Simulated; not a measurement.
**Phonons of Pd-Ir-Pd stack of (111) layers**

Question: is the lattice of Pd-Ir-Pd stack of (111) layers stable, and if so, what are its coupling constant and resistivity?

Method: DFT PBE, scalar-relativistic, plane waves, PAW; PAW set soft_1.

This is a report of a sequence of runs, with most program output left out.

### 1. Starting point

The cell holds 3 atoms: 2 Pd and 1 Ir. Cell: a = 2.715 Å, b = 2.715 Å, c = 15.434 Å, α = 90.0°, β = 90.0°, γ = 120.0°. Vacuum lies along c.

### 2. Relaxation

The structure is brought to rest under this functional.

Contents of input.yaml:

```yaml
crystal:
  lattice:
    - [2.71529, 0.0, 0.0]
    - [-1.35765, 2.35151, 0.0]
    - [0.0, 0.0, 15.43405]
  atoms:
    - { symbol: Pd, position: [0.0, 0.0, 0.35635494] }
    - { symbol: Ir, position: [0.33333333, 0.66666667, 0.5] }
    - { symbol: Pd, position: [0.66666667, 0.33333333, 0.64364506] }
  periodic: [true, true, false]
kpoints:
  mp_grid: { grid: [12, 12, 1] }
hamiltonian:
  xc: pbe
  pseudopotentials: { kind: paw, paw: { folder: soft_1 } }
scf:
  occupations: { method: gaussian, width: 0.1 }
output:
  forces: true
  stress: true
  eigenvalues: true
relax:
  adjacent_minimum: "off"
  f_tol: 0.005
  max_steps: 80
  cell: { stress_2d_tol: 0.02 }
```

Started as:

```console
$ dft run input.yaml --threads 4 --pin off --max-ram 12288MiB --backend cpu --events-out ev --progress --plain --runs-dir out
```

It took 14 s on 4 threads of Arm Neoverse V2, shared host; peak memory 0.58 GiB; 52 s of CPU time.

Step by step:

```tsv
step	energy less that of the first step (eV)	largest force component (eV/Å)	volume (Å³)
1	0.0000	0.3153	208.59
2	-0.0033	0.2253	211.80
3	-0.0149	0.0105	210.04
4	-0.0150	0.0042	209.83
5	-0.0150	0.0004	209.74
6*	-0.0151	0.0003	209.74
```

Relaxation steps marked * repeat the geometry before them on a plane-wave basis chosen anew for their cell, so energy and pressure can jump there.

Forces are held to the 12 operations that the run works with; a distortion that breaks them can't arise in this run.

```tsv
cell as run	before	after	change
a (Å)	2.715	2.723	+0.3 %
b (Å)	2.715	2.723	+0.3 %
```

The atoms that moved most (Å, along periodic axes as changes of fractional coordinates times the final cell, across vacuum about the mean position):

```tsv
atom	dx	dy	dz	length
Pd3	0.000	0.000	0.040	0.040
Pd1	0.000	0.000	-0.040	0.040
```

Final coordinates:

```cif
data_structure
_symmetry_space_group_name_H-M 'P 1'
_symmetry_Int_Tables_number 1
_cell_length_a 2.7228
_cell_length_b 2.7228
_cell_length_c 32.6681
_cell_angle_alpha 90.000
_cell_angle_beta 90.000
_cell_angle_gamma 120.000
_cell_volume 209.74
loop_
_atom_site_label
_atom_site_type_symbol
_atom_site_fract_x
_atom_site_fract_y
_atom_site_fract_z
_atom_site_occupancy
Pd1 Pd 0.00000 0.00000 0.16715 1
Ir2 Ir 0.33333 0.66667 0.23623 1
Pd3 Pd 0.66667 0.33333 0.30530 1
```

Numbers from this step:

| Property | Result |
| --- | --- |
| metallic on mesh | yes |
| gap on the k-mesh | 0 eV |

The relaxation ends with a largest force component of 3.5e-4 eV/Å.

### 3. Relaxing tightly for phonons

Phonons are second derivatives about the minimum, so the remaining forces must be small: the thresholds are tightened.

input.yaml, the sections that differ from step 2:

```yaml
crystal:
  lattice:
    - [2.7227645856, 2.8947e-06, 0.0]
    - [-1.3613847997, 2.3579818523, 0.0]
    - [0.0, 0.0, 32.6681001532]
  atoms:
    - { symbol: Pd, position: [0.0, 0.0, 0.1671460658] }
    - { symbol: Ir, position: [0.3333333333, 0.6666666667, 0.2362250931] }
    - { symbol: Pd, position: [0.6666666667, 0.3333333333, 0.3053041204] }
  periodic: [true, true, false]
scf:
  occupations: { method: methfessel_paxton, width: 0.2 }
relax:
  adjacent_minimum: "off"
  f_tol: 0.001
  max_steps: 60
  cell: { stress_2d_tol: 0.002 }
# kpoints, hamiltonian, output: as in step 2
```

Elapsed: 11 s, on 4 threads; peak memory 0.58 GiB; 40 s of CPU time.

Little changed from the start: no atom moved by 0.005 Å and no cell edge by 0.1 %.

### 4. Phonons: q 2×2×1, k 6×6×1

Before any scattering is computed, the phonons show whether the structure is a minimum.

Contents of input.yaml:

```yaml
crystal:
  lattice:
    - [2.723033805, 2.895e-06, 0.0]
    - [-1.3615194096, 2.358215003, 0.0]
    - [0.0, 0.0, 32.6681001532]
  atoms:
    - { symbol: Pd, position: [0.0, 0.0, 0.167193955] }
    - { symbol: Ir, position: [0.3333333333, 0.6666666667, 0.2362250931] }
    - { symbol: Pd, position: [0.6666666667, 0.3333333333, 0.3052562312] }
  periodic: [true, true, false]
kpoints:
  mp_grid: { grid: [6, 6, 1] }
hamiltonian:
  xc: pbe
  pseudopotentials: { kind: paw, paw: { folder: soft_1 } }
scf:
  occupations: { method: methfessel_paxton, width: 0.2 }
output:
  eigenvalues: true
phonons:
  method: dfpt
  qmesh: [2, 2, 1]
  temperatures: { t_max: 1000, t_step: 50 }
  qpath:
    path:
      - [0.0, 0.0, 0.0]
      - [0.5, 0.0, 0.0]
      - [0.33333333, 0.33333333, 0.0]
      - [0.0, 0.0, 0.0]
    npoints: 10
```

Run time: 62 s. Hardware: 4 threads; peak memory 0.92 GiB.

Numbers from this step:

* share of imaginary modes in the plain interpolation between solved wavevectors: 0.0983
* highest frequency, solved or plainly interpolated: 227.6 cm⁻¹

Solved on the 2×2×1 mesh alone; all other wavevectors are interpolated. Phonon branches along the path, in cm⁻¹:

```tsv
point	branch 1	branch 2	branch 3	branch 4	branch 5	branch 6	branch 7	branch 8	branch 9
Γ	0	0	0	61	61	93	93	123	171
halfway	-46	55	78	111	124	140	152	164	174
M	-80	94	108	130	144	152	156	221	228
halfway	-61	89	91	140	153	168	169	216	221
K	46	46	86	149	149	198	200	200	203
halfway	-40	42	93	129	130	145	154	175	182
Γ	0	0	0	61	61	93	93	123	171
```

Lowest modes at the softest wavevector of the mesh. Modes at q = (0.500, 0.000, 0.000), with each element's share of the kinetic energy (negative means imaginary):

```tsv
mode	frequency (cm⁻¹)	Pd %	Ir %
1	-79.7	25	75
2	94.4	5	95
3	107.7	14	86
4	129.6	100	0
5	143.8	100	0
6	152.2	86	14
```

Displacements in mode 1 (-79.7 cm⁻¹), the largest set to 1, in the home cell:
```
Pd1 -0.04 -0.03  0.66
Ir2  1.00  0.58  0.40
Pd3 -0.04 -0.03  0.66
```

Displacements in mode 4 (129.6 cm⁻¹), the largest set to 1, in the home cell:
```
Pd1 -0.04 -0.02  1.00
Ir2  0.00  0.00  0.00
Pd3  0.04  0.02 -1.00
```

Among the solved wavevectors the lowest mode, translations apart, is -79.7 cm⁻¹, imaginary.

### 5. Phonons: q 3×3×1, k 9×9×1

An imaginary mode on so few k-points may come from the sampling, so the phonons are repeated with another q and k mesh.

input.yaml: that of step 4 with these lines changed.

```diff
@@ -11,3 +11,3 @@
 kpoints:
-  mp_grid: { grid: [6, 6, 1] }
+  mp_grid: { grid: [9, 9, 1] }
 hamiltonian:
@@ -21,3 +21,3 @@
   method: dfpt
-  qmesh: [2, 2, 1]
+  qmesh: [3, 3, 1]
   temperatures: { t_max: 1000, t_step: 50 }
```

The job ended after 3.9 min (4 threads; peak memory 1.5 GiB; 15 min of CPU time).

This step gave:

```yaml
share_of_imaginary_modes_in_the_plain_interpolation_between_solved_wavevectors: 0.0086
highest_frequency_solved_or_plainly_interpolated: 223.2 cm⁻¹
```

Solved on the 3×3×1 mesh alone; all other wavevectors are interpolated. Phonon branches along the path, in cm⁻¹:

```tsv
point	branch 1	branch 2	branch 3	branch 4	branch 5	branch 6	branch 7	branch 8	branch 9
Γ	0	0	0	59	59	94	94	125	171
halfway	55	86	87	108	127	130	158	165	176
M	45	77	95	123	139	146	168	221	223
halfway	44	48	82	128	148	162	166	214	215
K	-35	-35	78	138	138	192	193	193	194
halfway	62	79	96	123	124	141	158	176	183
Γ	0	0	0	59	59	94	94	125	171
```

Lowest modes at the softest wavevector of the mesh. Modes at q = (0.333, 0.333, 0.000), with each element's share of the kinetic energy (negative means imaginary):

```tsv
mode	frequency (cm⁻¹)	Pd %	Ir %
1	-35.4	15	85
2	-35.4	15	85
3	77.7	4	96
4	137.5	88	12
5	137.5	88	12
6	192.5	96	4
```

Displacements in mode 2 (-35.4 cm⁻¹), the largest set to 1, in the home cell (x, y, z of the real part, then of the imaginary part):
```
Pd1  0.01 -0.05 -0.48 -0.05 -0.01  0.10
Ir2 -0.23 -1.00  0.00 -0.25  0.03  0.00
Pd3  0.07  0.06  0.08 -0.06  0.07  0.29
```

Displacements in mode 3 (77.7 cm⁻¹), the largest set to 1, in the home cell (x, y, z of the real part, then of the imaginary part):
```
Pd1  0.00 -0.13  0.00  0.13  0.00  0.00
Ir2  0.00  0.00 -1.00  0.00  0.00  0.00
Pd3 -0.11  0.06  0.00  0.06  0.11  0.00
```

The modes has structure finer than the step of the table below, so its rows give means over 5 cm⁻¹, whole bins alone (the curve runs from -45.4 to 239 cm⁻¹). Peaks (cm⁻¹: height): Ir 56.7: 0.0371, 80.0: 0.0602, 92.5: 0.0523, 165.9: 0.0384; Pd 81.8: 0.0297, 126.5: 0.104, 144.4: 0.0729, 165.9: 0.0697, 205.3: 0.0602.

Phonopy on the run's constants, 21x21x1 mesh, Gaussian sigma 2.0 cm⁻¹. Modes against wavenumber; means over each step; values in 1/cm⁻¹/cell:

```tsv
wavenumber (cm⁻¹)	Ir	Pd
-40	2.8e-4	4.9e-5
-35	0.00192	3.1e-4
-30	0.00371	5.3e-4
-25	0.00272	6.0e-4
-20	0.00203	4.8e-4
-15	3.5e-4	5.1e-5
-10	0.00175	2.1e-4
-5	4.7e-4	1.4e-4
0	4.7e-4	5.2e-4
5	3.6e-4	1.5e-4
10	0.00228	8.5e-4
15	0.00148	9.4e-4
20	0.00690	0.00287
25	0.00626	0.00338
30	0.00530	0.00331
35	0.00524	0.00369
40	0.0124	0.00592
45	0.0263	0.0129
50	0.0299	0.0152
55	0.0339	0.0186
60	0.0296	0.0157
65	0.0182	0.0117
70	0.0170	0.0124
75	0.0337	0.0147
80	0.0562	0.0277
85	0.0426	0.0234
90	0.0447	0.0238
95	0.0360	0.0200
100	0.00666	0.0153
105	0.00345	0.0113
110	0.00439	0.0170
115	0.00438	0.0179
120	0.00717	0.0350
125	0.0111	0.0896
130	0.0105	0.0800
135	0.00811	0.0513
140	0.00920	0.0569
145	0.0131	0.0687
150	0.00879	0.0405
155	0.00855	0.0248
160	0.0189	0.0400
165	0.0346	0.0654
170	0.0161	0.0397
175	0.00297	0.0268
180	0.00141	0.0211
185	0.00125	0.0211
190	9.0e-4	0.0186
195	9.6e-4	0.0233
200	0.00117	0.0380
205	0.00145	0.0558
210	0.00115	0.0473
215	8.9e-4	0.0397
220	6.8e-4	0.0283
225	1.9e-4	0.00593
230	3.3e-6	9.5e-5
235	0	0
```

No LO-TO term; unit eigenvectors of the mass-weighted matrix. Modes at Γ, with each element's share of the kinetic energy:

```tsv
mode	frequency (cm⁻¹)	symmetry	Pd %	Ir %
1	0.0	unnamed	53	47
2	0.0	unnamed	53	47
3	0.0	unnamed	53	47
4	58.8	Eg	100	0
5	58.8	Eg	100	0
6	93.6	Eu	47	53
7	93.6	Eu	47	53
8	125.2	A1g	100	0
9	170.7	A2u	47	53
```

Displacements in mode 5 (58.8 cm⁻¹), the largest set to 1:
```
Pd1  1.00 -0.22  0.00
Ir2  0.00  0.00  0.00
Pd3 -1.00  0.22  0.00
```

Displacements in mode 9 (170.7 cm⁻¹), the largest set to 1:
```
Pd1  0.00  0.00 -0.90
Ir2  0.00  0.00  1.00
Pd3  0.00  0.00 -0.90
```

Among the solved wavevectors the lowest mode, translations apart, is -35.4 cm⁻¹, imaginary.

### 6. Outcome

| Quantity | Value |
| --- | --- |
| phonon run of the rows without a label of their own | PBE, q 3×3×1, k 9×9×1 |
| softest mode on the q mesh | -35.4 cm⁻¹ at q = (0.333, 0.333, 0) |
| highest frequency, solved or plainly interpolated | 223 cm⁻¹ |

**Reading.** The lattice is dynamically unstable at this level: a mode at q = (0.333, 0.333, 0) is imaginary, 35.4i cm⁻¹, so no harmonic coupling constant or resistivity is defined for this structure. These meshes are coarse, and single modes of a metal can move by tens of cm⁻¹ with the k mesh. The coarser mesh found an imaginary mode at another wavevector, which this mesh lacks. Spin–orbit coupling, left out here, matters for Ir. The structure was built by hand as an ordered model, and its stability against other phases was not tested.

[Logs are printed without paths, hosts, clocks, repeated set-up lines and the standing remarks that a program may print on its own settings, such as how far it seeks lower states.]

[Hosts, paths, dates, database ids (printed as entryN), source tags and the programs' standing remarks are cut or masked in the printed files.]
